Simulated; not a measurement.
# Li2O (111) on ZrC(111): work function and capacitance, part 3 of 4

How does Li2O (111) on ZrC(111) act as a gate dielectric or work-function layer?

Plane-wave DFT, PBEsol, built-in PAW.

So far, work function, upper face (eV): step 2 (the bare metal) 4.50; step 3 (10 atoms, units 1) 2.94.

## 6. Film on the metal, relaxed, 13 atoms, units 2

System of this step: 2 units of Li2O (111) on ZrC(111). The cell holds 13 atoms: 4 Zr, 3 C, 4 Li and 2 O. Its edges and angles: a = 3.267 Å, b = 3.267 Å, c = 32.799 Å, α = 90.0°, β = 90.0°, γ = 120.0°. Regions: metal, 7 atoms (4 Zr and 3 C); film, 6 atoms (4 Li and 2 O). Vacuum lies along c.

The next thickness, treated alike, to see whether the work function has settled and what the added layers screen.

input.yaml

```yaml
crystal:
  lattice:
    - [3.26683333, 0.0, 0.0]
    - [-1.63341666, 2.82916065, 0.0]
    - [0.0, 0.0, 32.7994529757]
  atoms:
    - { symbol: Zr, position: [0.66666667, 0.33333333, 0.2743948201] }
    - { symbol: C, position: [0.0, 0.0, 0.3163325908] }
    - { symbol: Zr, position: [0.33333333, 0.66666667, 0.3582703614] }
    - { symbol: C, position: [0.66666667, 0.33333333, 0.400208132] }
    - { symbol: Zr, position: [0.0, 0.0, 0.4421459026] }
    - { symbol: C, position: [0.33333333, 0.66666667, 0.4840836732] }
    - { symbol: Zr, position: [0.66666667, 0.33333333, 0.5260214438] }
    - { symbol: Li, position: [3.3e-09, 0.9999999967, 0.6036202989] }
    - { symbol: O, position: [0.6666666633, 0.3333333367, 0.6239511124] }
    - { symbol: Li, position: [0.3333333333, 0.6666666667, 0.6442819259] }
    - { symbol: Li, position: [0.6666666633, 0.3333333367, 0.6849435529] }
    - { symbol: O, position: [0.3333333333, 0.6666666667, 0.7052743664] }
    - { symbol: Li, position: [3.3e-09, 0.9999999967, 0.7256051799] }
kpoints:
  mp_grid: { grid: [12, 12, 1] }
hamiltonian:
  xc: pbesol
scf:
  occupations: { method: fermi_dirac, width: 0.1 }
  convergence: { dr2_threshold: 1.0e-09 }
efield:
  axis: 3
  dipole_correction: true
  ramp_position: 0.97
  ramp_width: 0.06
relax:
  f_tol: 0.01
  max_steps: 90
  constraints: [{ sites: [0, 1, 2] }]
output:
  dos: { projected: true, e_range: [-8, 6] }
  bader: true
  write_potential: true
  write_density: true
  volumetric_format: npy
  elf: true
```

The run is started by

```bash
dft run input.yaml --threads 4 --pin off --max-ram 8192MiB --backend cpu --events-out ev --progress --plain --runs-dir out
```

Numbers of over 12 decimals in the logs are rounded to 6 here.

What it wrote:

```text
[...]
Crystal: 13 atoms, lattice volume = 303.146 Å³
Basis set: ecut = 420 eV, 6049 PW (Γ), exchange–correlation on 48×48×450 points (8 copies of the dense FFT grid, shifted against one another)
Bands: 55, of which v1, the nominal top of the filled ones, is band 42 counted from 1 (41 counted from 0)
Symmetry: 6 space group operations
[...]
k-points: 19 of 144 (time reversal used)
[...]
SCF iter   1: F=—  HF=-19197.470957 eV  |F-HF|=—  |Δ(HF+E_count)|=         —  Δρ=7.86e-3  dr2=1.27e0  ethr=1.77e-3  p=0.124 e·Å  D=7.39e-2 V/Å  ΔV_dip=-2.42 eV  dr2_dipole=2.07e-1  V_vac-E_F(+/−)=2.27/4.69 eV  ⟨swp⟩=9.3  Hψ=4822  notcnv=0  defer=11
[...]
SCF iter  14: F=-19197.395426 eV  HF=-19197.395426 eV  |F-HF|=9.64e-10  |Δ(HF+E_count)|=   3.53e-9  Δρ=4.80e-7  dr2=9.51e-10  ethr=1.19e-12  p=0.136 e·Å  D=8.09e-2 V/Å  ΔV_dip=-2.65 eV  dr2_dipole=4.66e-11  V_vac-E_F(+/−)=1.74/4.40 eV  ⟨swp⟩=11.9  Hψ=6424  notcnv=0
SCF 1 converged in 14 iterations: F = -19197.395426 eV  dr2 = 9.51e-10
[...]
relax step   1: F+E_penalty+E_count = -19197.39542595 eV  Δ(F+E_penalty+E_count) = +0.000e0 eV  max|allowed force component| = 1.500e0 eV/Å  Δτ_max = 0.0000 Å  (14 SCF iters, accepted)
[...]
SCF iter  14: F=-19197.582834 eV  HF=-19197.582834 eV  |F-HF|=2.55e-9  |Δ(HF+E_count)|=   4.94e-9  Δρ=3.00e-7  dr2=3.32e-10  ethr=1.19e-12  p=0.116 e·Å  D=6.93e-2 V/Å  ΔV_dip=-2.27 eV  dr2_dipole=2.00e-11  V_vac-E_F(+/−)=2.13/4.40 eV  ⟨swp⟩=13.1  Hψ=6184  notcnv=0
SCF 2 converged in 14 iterations: F = -19197.582834 eV  dr2 = 3.32e-10
relax step   2: F+E_penalty+E_count = -19197.58283441 eV  Δ(F+E_penalty+E_count) = -1.874e-1 eV  max|allowed force component| = 9.758e-1 eV/Å  Δτ_max = 0.1908 Å  (14 SCF iters, accepted)
SCF iter   1: F=—  HF=-19197.806078 eV  |F-HF|=—  |Δ(HF+E_count)|=         —  Δρ=9.64e-3  dr2=2.62e0  ethr=3.10e-3  p=0.116 e·Å  D=6.93e-2 V/Å  ΔV_dip=-2.27 eV  dr2_dipole=6.27e-1  V_vac-E_F(+/−)=2.20/4.47 eV  ⟨swp⟩=4.3  Hψ=2862  notcnv=0  defer=11
[...]
SCF iter  15: F=-19197.636849 eV  HF=-19197.636849 eV  |F-HF|=4.91e-10  |Δ(HF+E_count)|=   2.28e-9  Δρ=3.14e-7  dr2=2.78e-10  ethr=1.19e-12  p=0.129 e·Å  D=7.68e-2 V/Å  ΔV_dip=-2.52 eV  dr2_dipole=8.26e-15  V_vac-E_F(+/−)=1.88/4.40 eV  ⟨swp⟩=8.1  Hψ=5492  notcnv=0
SCF 3 converged in 15 iterations: F = -19197.636849 eV  dr2 = 2.78e-10
relax step   3: F+E_penalty+E_count = -19197.63684872 eV  Δ(F+E_penalty+E_count) = -5.401e-2 eV  max|allowed force component| = 4.748e-1 eV/Å  Δτ_max = 0.1945 Å  (15 SCF iters, accepted)
[...]
relax step   4: F+E_penalty+E_count = -19197.68965215 eV  Δ(F+E_penalty+E_count) = -5.280e-2 eV  max|allowed force component| = 2.090e-1 eV/Å  Δτ_max = 0.1924 Å  (18 SCF iters, accepted)
[...]
relax step   5: F+E_penalty+E_count = -19197.73625281 eV  Δ(F+E_penalty+E_count) = -4.660e-2 eV  max|allowed force component| = 2.010e-1 eV/Å  Δτ_max = 0.1985 Å  (22 SCF iters, accepted)
[...]
relax step   6: F+E_penalty+E_count = -19197.77099480 eV  Δ(F+E_penalty+E_count) = -3.474e-2 eV  max|allowed force component| = 1.549e-1 eV/Å  Δτ_max = 0.1945 Å  (25 SCF iters, accepted)
[...]
relax step   7: F+E_penalty+E_count = -19197.78101831 eV  Δ(F+E_penalty+E_count) = -1.002e-2 eV  max|allowed force component| = 1.210e-1 eV/Å  Δτ_max = 0.1942 Å  (25 SCF iters, accepted)
[...]
relax step   8: F+E_penalty+E_count = -19197.78301237 eV  Δ(F+E_penalty+E_count) = -1.994e-3 eV  max|allowed force component| = 8.548e-2 eV/Å  Δτ_max = 0.0465 Å  (13 SCF iters, accepted)
[...]
relax step   9: F+E_penalty+E_count = -19197.78360556 eV  Δ(F+E_penalty+E_count) = -5.932e-4 eV  max|allowed force component| = 3.949e-2 eV/Å  Δτ_max = 0.0100 Å  (11 SCF iters, accepted)
SCF iter   1: F=—  HF=-19197.784165 eV  |F-HF|=—  |Δ(HF+E_count)|=         —  Δρ=2.45e-4  dr2=2.15e-3  ethr=1.79e-4  p=0.119 e·Å  D=7.10e-2 V/Å  ΔV_dip=-2.33 eV  dr2_dipole=2.01e-3  V_vac-E_F(+/−)=2.06/4.39 eV  ⟨swp⟩=1.6  Hψ=1385  notcnv=0  defer=5
[...]
SCF iter  11: F=-19197.783850 eV  HF=-19197.783850 eV  |F-HF|=1.60e-10  |Δ(HF+E_count)|=  1.42e-10  Δρ=1.11e-7  dr2=2.30e-10  ethr=1.19e-12  p=0.119 e·Å  D=7.10e-2 V/Å  ΔV_dip=-2.33 eV  dr2_dipole=5.69e-11  V_vac-E_F(+/−)=2.06/4.39 eV  ⟨swp⟩=9.9  Hψ=5697  notcnv=0
SCF 10 converged in 11 iterations: F = -19197.783850 eV  dr2 = 2.30e-10
relax step  10: F+E_penalty+E_count = -19197.78385026 eV  Δ(F+E_penalty+E_count) = -2.447e-4 eV  max|allowed force component| = 2.667e-3 eV/Å  Δτ_max = 0.0047 Å  (11 SCF iters, accepted)
[...]
SCF converged after 11 iterations
Free energy (F): -19197.783850 eV
[...]
Internal energy: -19197.591749 eV  (E = F + TS)
E sigma→0 (E₀):  -19197.687800 eV
Entropy (-TS):   -0.192101 eV (-14.777 meV/atom)
Fermi energy:    4.465037 eV
Dipole field:    D = 0.070981 V/Å  (p = 0.118914 e·Å, saw-weighted, corrected)
Work function:   Φ+ = 2.0585 eV   Φ− = 4.3868 eV
[...]
--- Forces (eV/Å), atoms counted from 1 ---
  atom   1  Zr     0.00000000     0.00000000     2.19234463
  atom   2  C     -0.00000000    -0.00000000    -1.69785162
  atom   3  Zr    -0.00000000    -0.00000000    -0.49300330
  atom   4  C      0.00000000    -0.00000000     0.00072009
  atom   5  Zr    -0.00000000     0.00000000    -0.00120648
  atom   6  C      0.00000000    -0.00000000     0.00147093
  atom   7  Zr     0.00000000     0.00000000    -0.00184720
  atom   8  Li     0.00000000     0.00000000    -0.00091951
  atom   9  O      0.00000000    -0.00000000    -0.00075686
  atom  10  Li    -0.00000000    -0.00000000    -0.00060675
  atom  11  Li    -0.00000000     0.00000000     0.00266740
  atom  12  O     -0.00000000     0.00000000    -0.00068519
  atom  13  Li     0.00000000    -0.00000000    -0.00034152
  max |Σ_I F_I| component: 1.54e-5 eV/Å
--- Band table (eV; the first three rows and the last of 19) ---
  k-point 0: bands = [... 38 lower, 3.4533, 3.4533, 3.9341, 4.3415, 4.7538, 5.4367, 5.4367, 5.6712, ... 9 higher]
  k-point 1: bands = [... 38 lower, 3.0229, 3.3949, 3.9640, 4.4631, 4.7776, 5.0603, 5.5377, 5.5794, ... 9 higher]
  k-point 2: bands = [... 38 lower, 2.5100, 3.2537, 3.8736, 4.3341, 4.6939, 4.8325, 5.2503, 5.8766, ... 9 higher]
  k-point 18: bands = [... 38 lower, 1.8774, 2.0651, 4.1121, 4.4467, 4.7261, 4.8882, 6.9604, 7.2886, ... 9 higher]
--- Relaxed structure (10 steps of the walk, 10 accepted, 0 SCFs on fresh bases) ---
  F+E_penalty+E_count = -19197.78385026 eV   max|allowed force component| = 2.667e-3 eV/Å
  atoms:
    - { symbol: Zr, position: [0.666667, 0.333333, 0.274395] }
    - { symbol: C, position: [-2.99876764349829e-17, 1.7080354292608513e-17, 0.316333] }
    - { symbol: Zr, position: [0.333333, 0.666667, 0.3582703614] }
    - { symbol: C, position: [0.666667, 0.333333, 0.399639] }
[...]
- { symbol: C, position: [0.333333, 0.666667, 0.484193] }
    - { symbol: Zr, position: [0.666667, 0.333333, 0.519386] }
    - { symbol: Li, position: [-1.1102230246251565e-16, 1.0, 0.582974] }
    - { symbol: O, position: [0.666667, 0.333333, 0.596538] }
    - { symbol: Li, position: [0.333333, 0.666667, 0.617404] }
    - { symbol: Li, position: [0.666667, 0.333333, 0.658350] }
    - { symbol: O, position: [0.333333, 0.666667, 0.676892] }
    - { symbol: Li, position: [-1.1102230246251565e-16, 1.0, 0.698088] }
--- Bader charges: 13 sites ---
  site symbol  charge [e]  shift [e]
     0     Zr      1.0112     0.0007
     1      C     -1.9109     0.0014
     2     Zr      1.8132     0.0013
     3      C     -1.8993     0.0013
     4     Zr      1.7910     0.0012
     5      C     -1.8995     0.0011
     6     Zr      1.1579     0.0006
     7     Li      0.8165     0.0009
     8      O     -1.6771     0.0018
     9     Li      0.8474     0.0010
    10     Li      0.8494     0.0010
    11      O     -1.7660     0.0019
    12     Li      0.8661     0.0008
  estimated error of the sums over rays = 7.0e-4 e
```

Run time: 5.5 min. Hardware: 4 threads of Intel Xeon at 2.50GHz (Skylake/Cascade Lake), shared host; peak memory 1 GiB; 17 min of CPU time.

Relaxation path:

| step | energy less that of the first step (eV) | largest force component (eV/Å) |
| --- | --- | --- |
| 1 | 0.0000 | 1.5002 |
| 2 | -0.1874 | 0.9758 |
| 3 | -0.2414 | 0.4748 |
| 4 | -0.2942 | 0.2090 |
| 5 | -0.3408 | 0.2010 |
| 6 | -0.3756 | 0.1549 |
| 7 | -0.3856 | 0.1210 |
| 8 | -0.3876 | 0.0855 |
| 9 | -0.3882 | 0.0395 |
| 10 | -0.3884 | 0.0027 |

Forces are held to the 6 operations that the run works with; a distortion that breaks them can't arise in this run.

The atoms that moved most (Å):

| atom | dx | dy | dz | length |
| --- | --- | --- | --- | --- |
| O12 | 0.000 | 0.000 | -0.931 | 0.931 |
| Li13 | 0.000 | 0.000 | -0.903 | 0.903 |
| O9 | 0.000 | 0.000 | -0.899 | 0.899 |
| Li10 | 0.000 | 0.000 | -0.882 | 0.882 |
| Li11 | 0.000 | 0.000 | -0.872 | 0.872 |
| Li8 | 0.000 | 0.000 | -0.677 | 0.677 |
| Zr7 | 0.000 | 0.000 | -0.218 | 0.218 |
| Zr5 | 0.000 | 0.000 | -0.116 | 0.116 |

This step gave:

```yaml
energy_at_zero_smearing: -19197.6878 eV
work_function_upper_face: 2.059 eV
work_function_lower_face: 4.387 eV
dipole_along_the_normal: 0.1189 e·Å
step_between_the_vacuum_levels: -2.328 eV
```

The density of states has structure finer than the step of the table below, so its rows give means over 0.25 eV, whole bins alone (the curve runs from -8 to 2 eV). Peaks (eV: height): -4.040: 19.2, -3.890: 22.5, -3.020: 13.4, -2.670: 17.9, -2.560: 13.7, -2.460: 14.1, 0.390: 17.8.

Table of density of states by energy, zero at the Fermi level; means over each step:

| energy (eV) | density of states (states/eV a cell) |
| --- | --- |
| -6.25 | 0 |
| -6.00 | 2.17 |
| -5.75 | 5.32 |
| -5.50 | 2.61 |
| -5.25 | 4.93 |
| -5.00 | 8.06 |
| -4.75 | 7.33 |
| -4.50 | 6.36 |
| -4.25 | 7.89 |
| -4.00 | 13.7 |
| -3.75 | 5.26 |
| -3.50 | 3.54 |
| -3.25 | 6.62 |
| -3.00 | 7.51 |
| -2.75 | 11.5 |
| -2.50 | 10.6 |
| -2.25 | 9.29 |
| -2.00 | 3.82 |
| -1.75 | 1.51 |
| -1.50 | 1.28 |
| -1.25 | 1.03 |
| -1.00 | 2.47 |
| -0.75 | 2.86 |
| -0.50 | 2.08 |
| -0.25 | 4.43 |
| 0.00 | 7.48 |
| 0.25 | 5.15 |
| 0.50 | 6.08 |
| 0.75 | 2.36 |
| 1.00 | 1.18 |
| 1.25 | 1.89 |
| 1.50 | 3.13 |
| 1.75 | 3.25 |

Projected DOS per atom over height of the atomic layer and energy from the Fermi level. Layers: Zr C Zr C Zr C Zr LiO Li Li O Li from below.

Ten even steps from '0' (0.00 states/eV) to '9' (4.22 states/eV), each cell a mean:
```
200000100000
100000000000
000000000000
400010300000
500000400000
200000100000
100000000000
000000000000
101100000000
233422200000
232435200000
131113100000
010000000070
111111110090
000000020040
000000040030
000000020010
000000020000
000000000000
000000000000
000000000000
000000000000
```
Columns: height of the atomic layer (Å) from 9 to 22.9 (not evenly spaced); rows upwards: energy from the Fermi level (eV) from -7.95 to 1.95.

ELF in the ca plane at fractional y = 0.333, with atoms of Zr and C and O and Li within 0.2 Å of it. It is the smooth field of the valence electrons, not physical close to the nuclei.

Values, 5 rows by 16 columns, each cell a mean:
```
0.18 0.64 0.63 0.20 0.27 0.51 0.50 0.35 0.77 0.35 0.17 0.18 0.08 0.05 0.17 0.26
0.35 0.57 0.57 0.39 0.17 0.56 0.58 0.47 0.62 0.43 0.79 0.04 0.04 0.05 0.17 0.27
0.19 0.64 0.64 0.21 0.27 0.53 0.51 0.36 0.77 0.35 0.19 0.18 0.08 0.05 0.17 0.26
0.26 0.26 0.25 0.24 0.52 0.36 0.23 0.15 0.24 0.10 0.44 0.48 0.12 0.05 0.17 0.25
0.26 0.24 0.25 0.26 0.53 0.36 0.23 0.14 0.21 0.08 0.45 0.48 0.12 0.05 0.17 0.25
```
Columns run along c (16.0 Å, from fractional 0.35 to 0.83 of the cell), rows up along a (3.3 Å). Atoms in or near the plane, at fractional coordinates: C at (0.40, 0.67), Zr at (0.52, 0.67), O at (0.60, 0.67), Li at (0.66, 0.67).

Valence density in the ca plane at fractional y = 0.333, with atoms of Zr and C and O and Li within 0.2 Å of it. It is the smooth field of the valence electrons, not physical close to the nuclei.

Values in e/Å³, 5 rows by 16 columns, each cell a mean:
```
0.2 0.7 0.7 0.2 0.2 1.6 1.3 0.3 1.5 0.2 0.5 0.1 0.0 0.0 0.0 0.0
0.2 1.2 1.2 0.2 0.2 3.0 2.6 0.7 5.1 0.5 4.0 0.1 0.0 0.0 0.0 0.0
0.2 0.7 0.7 0.2 0.2 1.7 1.4 0.3 1.6 0.2 0.5 0.1 0.0 0.0 0.0 0.0
0.5 0.3 0.3 0.5 0.4 0.3 0.2 0.1 0.2 0.1 0.2 0.3 0.0 0.0 0.0 0.0
0.5 0.3 0.3 0.5 0.4 0.3 0.2 0.1 0.1 0.1 0.2 0.3 0.0 0.0 0.0 0.0
```
Columns run along c (16.0 Å, from fractional 0.35 to 0.83 of the cell), rows up along a (3.3 Å). Atoms in or near the plane, at fractional coordinates: C at (0.40, 0.67), Zr at (0.52, 0.67), O at (0.60, 0.67), Li at (0.66, 0.67).

Electrostatic potential energy in the ca plane at fractional y = 0.333, with atoms of Zr and C and O and Li within 0.2 Å of it. With pseudopotentials it is smooth inside the atoms' cores, unlike the true potential.

Ten even steps from '0' (-52 eV) to '9' (7 eV), each cell a mean:
```
98898889889998754579998899998899999999999999
99984148999997300158983259975589999999999999
99971017999997200048961038963479999999999999
99985258999998400158984369975689999999999999
98898889889999754689999899998999999999999999
87789998778999988899999999999999999999999999
76789998667899999999999999999999999999999999
87789998778999988899999999999999999999999999
```
Columns run along c (16.0 Å, from fractional 0.35 to 0.83 of the cell; values clipped at the 3rd and 97th percentile), rows up along a (3.3 Å). Atoms in or near the plane, at fractional coordinates: C at (0.40, 0.67), Zr at (0.52, 0.67), O at (0.60, 0.67), Li at (0.66, 0.67).

The relaxation took 10 steps and lowered the energy by 0.39 eV; the largest force on the free atoms ends at 0.0027 eV/Å.

The work function is now 2.06 eV, -2.44 eV from the bare metal.

## 7. Single point, 13 atoms, units 2, field 0.1 V/Å

input.yaml

```yaml
crystal:
  lattice:
    - [3.2668333279, -2.9e-09, 0.0]
    - [-1.6334166614, 2.8291606533, 0.0]
    - [0.0, 0.0, 32.7994529757]
  atoms:
    - { symbol: Zr, position: [0.6666666667, 0.3333333333, 0.2743948201] }
    - { symbol: C, position: [0.0, 0.0, 0.3163325908] }
    - { symbol: Zr, position: [0.3333333333, 0.6666666667, 0.3582703614] }
    - { symbol: C, position: [0.6666666667, 0.3333333333, 0.3996389924] }
    - { symbol: Zr, position: [0.0, 0.0, 0.4386238777] }
    - { symbol: C, position: [0.3333333333, 0.6666666667, 0.4841932313] }
    - { symbol: Zr, position: [0.6666666667, 0.3333333333, 0.5193856855] }
    - { symbol: Li, position: [0.0, 1.0, 0.5829741212] }
    - { symbol: O, position: [0.6666666667, 0.3333333333, 0.5965375332] }
    - { symbol: Li, position: [0.3333333333, 0.6666666667, 0.6174035254] }
    - { symbol: Li, position: [0.6666666667, 0.3333333333, 0.658350107] }
    - { symbol: O, position: [0.3333333333, 0.6666666667, 0.6768918096] }
    - { symbol: Li, position: [0.0, 1.0, 0.69808811] }
kpoints:
  mp_grid: { grid: [12, 12, 1] }
hamiltonian:
  xc: pbesol
scf:
  occupations: { method: fermi_dirac, width: 0.1 }
  convergence: { dr2_threshold: 1.0e-10 }
efield:
  axis: 3
  dipole_correction: true
  ramp_position: 0.9414
  ramp_width: 0.0754
  amplitude: 0.1
output:
  write_potential: true
  write_density: true
  volumetric_format: npy
```

What it wrote:

```text
[...]
Crystal: 13 atoms, lattice volume = 303.146 Å³
Basis set: ecut = 420 eV, 6049 PW (Γ)
Bands: 55, of which v1, the nominal top of the filled ones, is band 42 counted from 1 (41 counted from 0)
Symmetry: 6 space group operations
[...]
k-points: 19 of 144 (time reversal used)
[...]
k-point 0: bands = [... 38 lower, 3.4493, 3.4493, 3.9127, 4.3598, 4.7471, 5.4326, 5.4326, 5.6704, ... 9 higher]
  k-point 1: bands = [... 38 lower, 3.0183, 3.3908, 3.9454, 4.4811, 4.7702, 5.0560, 5.5331, 5.5753, ... 9 higher]
  k-point 2: bands = [... 38 lower, 2.5058, 3.2496, 3.8617, 4.3269, 4.6890, 4.8495, 5.2427, 5.8682, ... 9 higher]
  k-point 18: bands = [... 38 lower, 1.8734, 2.0605, 4.1081, 4.4427, 4.7221, 4.8832, 6.9562, 7.2815, ... 9 higher]
[key lines of the parts left out:]
SCF converged after 26 iterations
Free energy (F): -19197.801012 eV
Fermi energy:    4.460685 eV
Dipole field:    D = 0.132326 V/Å  (p = 0.221683 e·Å, saw-weighted, corrected)
```

It took 58 s on 4 threads; peak memory 0.93 GiB; 3.2 min of CPU time.

The dipole is 0.222 e·Å.

## 8. Atoms held, 13 atoms, units 2, field -0.1 V/Å

Edit input.yaml of step 7 so:

```diff
@@ -31,3 +31,3 @@
   ramp_width: 0.0754
-  amplitude: 0.1
+  amplitude: -0.1
 output:
```

What it wrote:

```text
[...]
Crystal: 13 atoms, lattice volume = 303.146 Å³
Basis set: ecut = 420 eV, 6049 PW (Γ)
Bands: 55, of which v1, the nominal top of the filled ones, is band 42 counted from 1 (41 counted from 0)
Symmetry: 6 space group operations
[...]
k-points: 19 of 144 (time reversal used)
[...]
k-point 0: bands = [... 38 lower, 3.3578, 3.3578, 3.8558, 4.2253, 4.6611, 5.3412, 5.3412, 5.5669, ... 9 higher]
  k-point 1: bands = [... 38 lower, 2.9278, 3.2994, 3.8829, 4.3473, 4.6856, 4.9649, 5.4421, 5.4839, ... 9 higher]
  k-point 2: bands = [... 38 lower, 2.4146, 3.1583, 3.7858, 4.2417, 4.5990, 4.7181, 5.1582, 5.7852, ... 9 higher]
  k-point 18: bands = [... 38 lower, 1.7819, 1.9700, 4.0166, 4.3510, 4.6305, 4.7934, 6.8650, 7.1961, ... 9 higher]
[key lines of the parts left out:]
SCF converged after 30 iterations
Free energy (F): -19197.777247 eV
Fermi energy:    4.369787 eV
Dipole field:    D = 0.009188 V/Å  (p = 0.015392 e·Å, saw-weighted, corrected)
```

The job ended after 67 s (4 threads; peak memory 0.93 GiB; 3.7 min of CPU time).

The dipole is 0.0154 e·Å.

(Continued in part 4 of 4.)

[Logs are printed without paths, hosts, clocks, repeated set-up lines and the standing remarks that a program may print on its own settings, such as how far it seeks lower states.]

[Hosts, paths, dates, database ids (printed as entryN), source tags and the programs' standing remarks are cut or masked in the printed files.]

[Maps of the electrostatic potential energy from the program leave out the sawtooth potential of an applied field or a dipole correction, so their vacuum need not be flat; planar profiles and work functions include it.]
